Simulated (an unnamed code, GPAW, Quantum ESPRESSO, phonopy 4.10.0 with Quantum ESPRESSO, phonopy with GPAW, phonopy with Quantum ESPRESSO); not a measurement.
# BiAs (F-43m): frozen phonons in the unit cell

Is this structure of BiAs (F-43m) stable at the zone centre, and do the programs agree?

Method: DFT LDA, scalar-relativistic, plane waves, PseudoDojo norm-conserving pseudopotentials (first level), in Quantum ESPRESSO 7.5.

The structure was built from a prototype and need not be the compound's stable phase.

## Step 1: Starting point

Symmetry: F-43m, No. 216, cubic system. The conventional cell has a = 6.686 Å, b = 6.686 Å, c = 6.686 Å, α = 90.00°, β = 90.00°, γ = 90.00°. Bi has 4 As at 2.90 Å nearest. Nearest to As lie 4 Bi at 2.90 Å. Farther neighbours are not listed.

## Step 2: A probe with smearing

A cheap run with smearing and empty bands tells whether the crystal has a gap, which sets the smearing width and the k meshes later on.

This step: DFT LDA, scalar-relativistic, plane waves, PAW; PAW set soft_1 (unnamed code).

input.yaml

```yaml
crystal:
  lattice:
    - [0.0, 3.34309, 3.34309]
    - [3.34309, 0.0, 3.34309]
    - [3.34309, 3.34309, 0.0]
  atoms:
    - { symbol: Bi, position: [0.0, 0.0, 0.0] }
    - { symbol: As, position: [0.25, 0.25, 0.25] }
kpoints:
  mp_grid: { grid: [6, 6, 6] }
hamiltonian:
  xc: lda
  pseudopotentials: { kind: paw, paw: { folder: soft_1 }, xc_functional: pbe }
scf:
  occupations: { method: gaussian, width: 0.1 }
output:
  forces: true
  stress: true
  eigenvalues: true
```

The run is started by

```sh
$ dft run input.yaml --threads 4 --pin off --max-ram 9216MiB --backend cpu --events-out ev --progress --plain --runs-dir out
```

Numbers of over 12 decimals in the logs are rounded to 6 here.

What it wrote:

```text
Engine: dft, aarch64-unknown-linux-gnu
Pseudopotentials: kind: paw
Pseudopotential: Bi, paw, valence charge 15, recommended cutoff 420 eV (normal), soft_1/Bi.paw
Pseudopotential: As, paw, valence charge 15, recommended cutoff 420 eV (normal), soft_1/As.paw
Functional definition: SPW92
  exchange = slater_x
  correlation = pw_c
Crystal: 2 atoms, lattice volume = 74.726 Å³
Basis set: ecut = 420 eV, 1459 PW (Γ)
Bands: 19, of which v1, the nominal top of the filled ones, is band 15 counted from 1 (14 counted from 0)
Symmetry: 24 space group operations
Space group: F-43m (ITA 216), of the structure as read, at distance tolerance 4.2e-5 Å
k-points: 16 of 216 (time reversal used)
Non-local potential: Bi, projectors of the file, l = 0: 2, l = 1: 2, l = 2: 2, l = 3: 1
Non-local potential: As, projectors of the file, l = 0: 2, l = 1: 2, l = 2: 3, l = 3: 1
[...]
E_ewald      = -2610.279109
  E_core_change = 2.070408  (= ΣΔE_core)
  E_smearing   = -0.002786  (= −TS)
  E_closure    = 0.000000  (closes the sum)
  Σ components = -16860.861436   (vs F -16860.861436, Δ=0.00e0)
--- Forces (eV/Å), atoms counted from 1 ---
  atom   1  Bi    -0.00000000     0.00000000     0.00000000
  atom   2  As     0.00000000    -0.00000000     0.00000000
  max |Σ_I F_I| component: 7.96e-16 eV/Å
--- Stress (GPa, compression-positive) ---
       -2.392787      -0.000000      -0.000000
       -0.000000      -2.392787       0.000000
       -0.000000       0.000000      -2.392787
  P = ⅓ Tr σ = -2.3928 GPa (-23.928 kbar)
--- Band table (eV; the first three rows and the last of 16) ---
  k-point 0: bands = [... 11 lower, -0.9311, 4.5959, 4.5959, 4.5959, 7.0657, 7.0657, 7.0657, 9.9475]
  k-point 1: bands = [... 11 lower, -1.4782, 4.3176, 4.3176, 4.3373, 7.4465, 7.4610, 7.4610, 11.0252]
  k-point 2: bands = [... 11 lower, -2.5812, 3.8099, 3.9158, 3.9158, 7.9959, 7.9959, 8.9119, 11.7907]
  k-point 15: bands = [... 11 lower, -4.2929, 2.5384, 2.5821, 6.3234, 6.6910, 9.3841, 9.9293, 12.1828]
[key lines of the parts left out:]
SCF converged after 7 iterations
Free energy (F): -16860.861436 eV
Fermi energy:    6.269167 eV
```

Wall time 0.89 s (4 threads of Arm Neoverse V1, shared host); peak memory 0.34 GiB.

Worked out from the results:

```yaml
pressure: -2.393 GPa
volume_per_atom: 37.36 Å³
gap_on_the_k_mesh: 0 eV
```

No gap opens on this mesh, so smearing is kept; the start stands at -2.4 GPa.

## Step 3: The level's own cell, Quantum ESPRESSO LDA

A level has its own equilibrium cell, which is sought here; levels that aren't relaxed below take the first one's cell. Plane waves with PseudoDojo NC potentials: the basis doesn't move with the atoms and converges with the cutoff.

This step: DFT LDA, scalar-relativistic, plane waves, PseudoDojo norm-conserving pseudopotentials (Quantum ESPRESSO 7.5).

relax.py

```python
import os
import numpy as np
from ase.io import read, write
from ase.calculators.espresso import Espresso, EspressoProfile
from ase.constraints import FixSymmetry
from ase.optimize import BFGS
from ase.filters import FrechetCellFilter

def calculator(label):
    return Espresso(profile=EspressoProfile(command='mpirun -n 4 pw.x -nk 4', pseudo_dir=os.path.abspath('pseudo')), directory=label,
                    pseudopotentials={'Bi': 'Bi.upf', 'As': 'As.upf'}, kpts=(12, 12, 12),
                    input_data=dict(ecutwfc=84.0, ecutrho=336.0, occupations='smearing', smearing='fd', degauss=0.00735, conv_thr=1e-10,
                                    mixing_beta=0.7, electron_maxstep=200, tprnfor=True, tstress=True, disk_io='none'))

atoms = read('POSCAR')
atoms.set_constraint(FixSymmetry(atoms, symprec=1e-3))
atoms.calc = calculator('relax')
opt = BFGS(FrechetCellFilter(atoms), trajectory='relax.traj')
if not opt.run(fmax=0.002, steps=80):
    raise RuntimeError('relaxation not converged')
print('cell', atoms.cell.cellpar().round(4), 'volume per atom', round(atoms.get_volume() / len(atoms), 4))
```

POSCAR

```
Bi As
 1.0000000000000000
     0.0000000000000000    3.3430900000000001    3.3430900000000001
     3.3430900000000001    0.0000000000000000    3.3430900000000001
     3.3430900000000001    3.3430900000000001    0.0000000000000000
 Bi  As 
   1   1
Direct
  0.0000000000000000  0.0000000000000000 -0.0000000000000000
  0.2500000000000000  0.2500000000000000  0.2500000000000000
```

The run is started by

```sh
$ python relax.py
```

What it wrote:

```text
[clock times left out]
Step          Energy          fmax
BFGS:    0    -5112.234684        0.592350
BFGS:    1    -5112.248304        0.481974
BFGS:    2    -5112.273364        0.038616
BFGS:    3    -5112.273521        0.002220
BFGS:    4    -5112.273521        0.000000
cell [ 4.6277  4.6277  4.6277 60.     60.     60.    ] volume per atom 35.0387
```

The steps of the relaxation:

```tsv
step	energy less that of the first step (eV)	volume (Å³)
1	0.0000	74.73
2	-0.0136	73.78
3	-0.0387	69.81
4	-0.0388	70.09
5	-0.0388	70.08
```

```tsv
conventional cell, symmetrised	before	after	change
a (Å)	6.686	6.545	-2.1 %
b (Å)	6.686	6.545	-2.1 %
c (Å)	6.686	6.545	-2.1 %
volume (Å³/atom)	37.36	35.04	-6.2 %
```

Final coordinates:

```cif
data_structure
_symmetry_space_group_name_H-M 'P 1'
_symmetry_Int_Tables_number 1
_cell_length_a 4.6277
_cell_length_b 4.6277
_cell_length_c 4.6277
_cell_angle_alpha 60.000
_cell_angle_beta 60.000
_cell_angle_gamma 60.000
_cell_volume 70.08
loop_
_atom_site_label
_atom_site_type_symbol
_atom_site_fract_x
_atom_site_fract_y
_atom_site_fract_z
_atom_site_occupancy
Bi1 Bi 0.00000 0.00000 0.00000 1
As2 As 0.25000 0.25000 0.25000 1
```

Numbers from this step:

```yaml
volume_per_atom: 35.04 Å³
```

The cutoff is raised for this step, since the stress converges more slowly than the forces and a low one would shrink the cell.

## Step 4: Displaced cells, Quantum ESPRESSO LDA (own cell)

At the zone centre all cells move alike, so single atoms of the unit cell are moved, by 0.02 Å along the few directions that symmetry leaves unlike.

forces.py

```python
import os
import numpy as np
from ase.io import read, write
from ase.calculators.espresso import Espresso, EspressoProfile
from glob import glob

def calculator(label):
    return Espresso(profile=EspressoProfile(command='mpirun -n 4 pw.x -nk 4', pseudo_dir=os.path.abspath('pseudo')), directory=label,
                    pseudopotentials={'Bi': 'Bi.upf', 'As': 'As.upf'}, kpts=(12, 12, 12),
                    input_data=dict(ecutwfc=68.0, ecutrho=272.0, occupations='smearing', smearing='fd', degauss=0.00735, conv_thr=1e-10,
                                    mixing_beta=0.7, electron_maxstep=200, tprnfor=True, tstress=False, disk_io='none'))

forces = []
for name in sorted(glob('POSCAR-*')):
    atoms = read(name, format='vasp')
    atoms.calc = calculator(name.replace('POSCAR', 'disp'))
    forces.append(atoms.get_forces())
    print(name, 'energy', round(atoms.get_potential_energy(), 6), 'eV  largest force', round(float(abs(forces[-1]).max()), 5), 'eV/A', flush=True)
np.save('forces.npy', np.array(forces))
```

POSCAR

```
Bi As
 1.0000000000000000
     0.0000000000000000    3.2722729999999993    3.2722729999999993
     3.2722729999999993    0.0000000000000000    3.2722729999999989
     3.2722729999999993    3.2722729999999989    0.0000000000000000
 Bi  As 
   1   1
Direct
  0.0000000000000000  0.0000000000000000 -0.0000000000000000
  0.2500000000000000  0.2499999999999999  0.2500000000000001
```

displace.py

```python
import phonopy
from phonopy.interface.calculator import read_crystal_structure, write_supercells_with_displacements

cell, info = read_crystal_structure('POSCAR', interface_mode='vasp')
ph = phonopy.Phonopy(cell, supercell_matrix=[1, 1, 1], primitive_matrix='P')
ph.generate_displacements(distance=0.02)
write_supercells_with_displacements('vasp', ph.supercell, ph.supercells_with_displacements)
ph.save('phonopy_disp.yaml')
print(len(ph.supercells_with_displacements), 'displaced supercells of', len(ph.supercell), 'atoms')
```

The run is started by

```sh
$ python displace.py
$ python forces.py
```

What it wrote:

```text
POSCAR-001 energy -5112.066421 eV  largest force 0.0744 eV/A
POSCAR-002 energy -5112.066421 eV  largest force 0.07441 eV/A
```

The largest force component is 0.074 eV/Å.

## Step 5: From forces to phonons, Quantum ESPRESSO LDA (own cell)

Forces over shifts give the constants, symmetry fills in the rest, and the drift of the forces is removed so that the acoustic modes vanish at Γ.

phonons.py

```python
import numpy as np
import phonopy

ph = phonopy.load('phonopy_disp.yaml', produce_fc=False, is_nac=False)
f = np.load('forces.npy')
ph.forces = f - f.mean(axis=1, keepdims=True)
ph.produce_force_constants()
ph.symmetrize_force_constants()
ph.run_qpoints([[0, 0, 0]])
print('THz', np.round(ph.qpoints.frequencies[0], 3))
ph.set_irreps([0, 0, 0], degeneracy_tolerance=0.05)
ph.show_irreps()
```

The run is started by

```sh
$ python phonons.py
```

What it wrote:

```text
THz [-0.    -0.     0.     4.829  4.829  4.829]

-------------------------------
  Irreducible representations
-------------------------------
q-point: [0. 0. 0.]
Point group: -43m
Point group at q-point: -43m

Original rotation matrices:

     1         2         3         4         5         6
 --------  --------  --------  --------  --------  --------
  1  0  0   0  1  0   0  0  1  -1 -1 -1  -1 -1 -1   1  0  0
  0  1  0   0  0  1  -1 -1 -1   1  0  0   0  0  1  -1 -1 -1
  0  0  1  -1 -1 -1   1  0  0   0  1  0   0  1  0   0  0  1

     7         8         9        10        11        12
 --------  --------  --------  --------  --------  --------
  0  1  0   0  0  1  -1 -1 -1   1  0  0   0  1  0   0  0  1
  1  0  0   0  1  0   1  0  0   0  1  0   0  0  1  -1 -1 -1
 -1 -1 -1   1  0  0   0  0  1  -1 -1 -1   1  0  0   0  1  0

    13        14        15        16        17        18
 --------  --------  --------  --------  --------  --------
  1  0  0   0  1  0   0  0  1  -1 -1 -1   0  1  0   0  0  1
 -1 -1 -1   1  0  0   0  1  0   0  0  1  -1 -1 -1   1  0  0
  0  1  0   0  0  1  -1 -1 -1   1  0  0   0  0  1  -1 -1 -1

    19        20        21        22        23        24
 --------  --------  --------  --------  --------  --------
 -1 -1 -1   1  0  0   0  0  1  -1 -1 -1   1  0  0   0  1  0
  0  1  0   0  0  1   1  0  0   0  1  0   0  0  1  -1 -1 -1
  1  0  0   0  1  0   0  1  0   0  0  1  -1 -1 -1   1  0  0

Transformation matrix:

 0.000  0.500  0.500
-0.500 -0.500  0.000
 0.500  0.000  0.500

Rotation matrices after transformation matrix:

     E        S4        C2        S4        C2        sgd
 --------  --------  --------  --------  --------  --------
  1  0  0   0  1  0  -1  0  0   0 -1  0   1  0  0   0  1  0
  0  1  0  -1  0  0   0 -1  0   1  0  0   0 -1  0   1  0  0
  0  0  1   0  0 -1   0  0  1   0  0 -1   0  0 -1   0  0  1

    C2        sgd       C3        sgd       C3        S4
 --------  --------  --------  --------  --------  --------
 -1  0  0   0 -1  0   0  0  1   0  0 -1   0  0  1   0  0 -1
  0  1  0  -1  0  0   1  0  0   0  1  0  -1  0  0   0 -1  0
  0  0 -1   0  0  1   0  1  0  -1  0  0   0 -1  0   1  0  0

    C3        sgd       C3        S4        C3        S4
 --------  --------  --------  --------  --------  --------
  0  0 -1   0  0  1   0  0 -1   0  0  1   0  1  0  -1  0  0
  1  0  0   0  1  0  -1  0  0   0 -1  0   0  0  1   0  0 -1
  0 -1  0   1  0  0   0  1  0  -1  0  0   1  0  0   0  1  0

    C3        sgd       C3        sgd       C3        S4
 --------  --------  --------  --------  --------  --------
  0 -1  0   1  0  0   0 -1  0   1  0  0   0  1  0  -1  0  0
  0  0  1   0  0 -1   0  0 -1   0  0  1   0  0 -1   0  0  1
 -1  0  0   0 -1  0   1  0  0   0  1  0  -1  0  0   0 -1  0

Character table:

  1 (  -0.000): T2
    ( 3,   0.0) ( 1, 180.0) ( 1, 180.0) ( 1, 180.0) ( 1, 180.0) ( 1,   0.0)
    ( 1, 180.0) ( 1,   0.0) ( 0,   0.0) ( 1,   0.0) ( 0,   0.0) ( 1, 180.0)
    ( 0,   0.0) ( 1,   0.0) ( 0,   0.0) ( 1, 180.0) ( 0,   0.0) ( 1, 180.0)
    ( 0,   0.0) ( 1,   0.0) ( 0,   0.0) ( 1,   0.0) ( 0,   0.0) ( 1, 180.0)

  4 (   4.829): T2
    ( 3,   0.0) ( 1, 180.0) ( 1, 180.0) ( 1, 180.0) ( 1, 180.0) ( 1,   0.0)
    ( 1, 180.0) ( 1,   0.0) ( 0,   0.0) ( 1,   0.0) ( 0,   0.0) ( 1, 180.0)
    ( 0,   0.0) ( 1,   0.0) ( 0,   0.0) ( 1, 180.0) ( 0,   0.0) ( 1, 180.0)
    ( 0,   0.0) ( 1,   0.0) ( 0,   0.0) ( 1,   0.0) ( 0,   0.0) ( 1, 180.0)
```

Worked out from the results:

- highest optical zone-centre mode (no LO-TO term): 161.1 cm⁻¹
- lowest optical zone-centre mode: 161.1 cm⁻¹

No LO-TO term; unit eigenvectors of the mass-weighted matrix. The modes at Γ (shares of kinetic energy by element, %):

```tsv
mode	frequency (cm⁻¹)	symmetry	Bi %	As %
1	0.0	T2	74	26
2	0.0	T2	74	26
3	0.0	T2	74	26
4	161.1	T2	26	74
5	161.1	T2	26	74
6	161.1	T2	26	74
```

Displacements in mode 5 (161.1 cm⁻¹), the largest set to 1:
```
Bi1  0.00 -0.36  0.00
As2  0.00  1.00  0.00
```

The lowest optical mode at Γ lies at 161 cm⁻¹.

## Step 6: The level's own cell, GPAW LDA

A level has its own equilibrium cell, which is sought here; levels that aren't relaxed below take the first one's cell. Plane waves don't move with the atoms and converge with the cutoff; the PAW setups add fixed atomic parts.

This step: DFT LDA, scalar-relativistic, plane waves, GPAW PAW setups (GPAW 26.7.0).

relax.py

```python
import os
import numpy as np
from ase.io import read, write
from gpaw import GPAW, PW, FermiDirac
from ase.constraints import FixSymmetry
from ase.optimize import BFGS
from ase.filters import FrechetCellFilter

def calculator(label):
    return GPAW(mode=PW(650), xc='LDA', kpts={'size': (12, 12, 12), 'gamma': True}, occupations=FermiDirac(0.1),
                convergence={'forces': 1e-4, 'density': 1e-7}, maxiter=200, txt=label + '.txt')

atoms = read('POSCAR')
atoms.set_constraint(FixSymmetry(atoms, symprec=1e-3))
atoms.calc = calculator('relax')
opt = BFGS(FrechetCellFilter(atoms), trajectory='relax.traj')
if not opt.run(fmax=0.002, steps=80):
    raise RuntimeError('relaxation not converged')
print('cell', atoms.cell.cellpar().round(4), 'volume per atom', round(atoms.get_volume() / len(atoms), 4))
```

POSCAR is that of step 4.

The run is started by

```sh
$ mpirun -n 4 gpaw python relax.py
```

What it wrote:

```text
[clock times left out]
Step          Energy          fmax
BFGS:    0      -10.191399        0.024695
BFGS:    1      -10.191417        0.019498
BFGS:    2      -10.191441        0.000050
cell [ 4.6238  4.6238  4.6238 60.     60.     60.    ] volume per atom 34.9508
cell [ 4.6238  4.6238  4.6238 60.     60.     60.    ] volume per atom 34.9508
cell [ 4.6238  4.6238  4.6238 60.     60.     60.    ] volume per atom 34.9508
cell [ 4.6238  4.6238  4.6238 60.     60.     60.    ] volume per atom 34.9508
```

Little changed from the start: no atom moved by 0.005 Å and no cell edge by 0.1 %.

Numbers from this step:

```
volume per atom : 34.95 Å³
```

Its volume is 0.3 % below that of the first level. The cutoff is raised for this step, since the stress converges more slowly than the forces and a low one would shrink the cell.

## Step 7: Displaced cells, GPAW LDA (own cell)

forces.py

```python
import os
import numpy as np
from ase.io import read, write
from gpaw import GPAW, PW, FermiDirac
from glob import glob
from ase.parallel import parprint, world

def calculator(label):
    return GPAW(mode=PW(500), xc='LDA', kpts={'size': (12, 12, 12), 'gamma': True}, occupations=FermiDirac(0.1),
                convergence={'forces': 1e-4, 'density': 1e-7}, maxiter=200, txt=label + '.txt')

forces = []
for name in sorted(glob('POSCAR-*')):
    atoms = read(name, format='vasp')
    atoms.calc = calculator(name.replace('POSCAR', 'disp'))
    forces.append(atoms.get_forces())
    parprint(name, 'energy', round(atoms.get_potential_energy(), 6), 'eV  largest force', round(float(abs(forces[-1]).max()), 5), 'eV/A', flush=True)
if world.rank == 0:
    np.save('forces.npy', np.array(forces))
```

POSCAR

```
Bi As
 1.0000000000000000
     0.0000000000000000    3.2695314999999998    3.2695314999999998
     3.2695314999999989    0.0000000000000000    3.2695314999999994
     3.2695314999999989    3.2695314999999994    0.0000000000000000
 Bi  As 
   1   1
Direct
  0.0000000000000000  0.0000000000000000  0.0000000000000000
  0.2500000000000000  0.2500000000000000  0.2500000000000000
```

displace.py is that of step 4.

The run is started by

```sh
$ python displace.py
$ mpirun -n 4 gpaw python forces.py
```

What it wrote:

```text
POSCAR-001 energy -10.17229 eV  largest force 0.07407 eV/A
POSCAR-002 energy -10.17229 eV  largest force 0.07407 eV/A
```

Numbers from this step:

```
net force left over, by displaced cell : 0, 0 eV/Å
```

The largest force component is 0.074 eV/Å.

(Part 1 of 2 ends here.)

[Host names and launcher messages were left out of these logs when they were recorded.]

[Logs are printed without paths, hosts, clocks, repeated set-up lines and the standing remarks that a program may print on its own settings, such as how far it seeks lower states.]

[Hosts, paths, dates, database ids (printed as entryN), source tags and the programs' standing remarks are cut or masked in the printed files.]
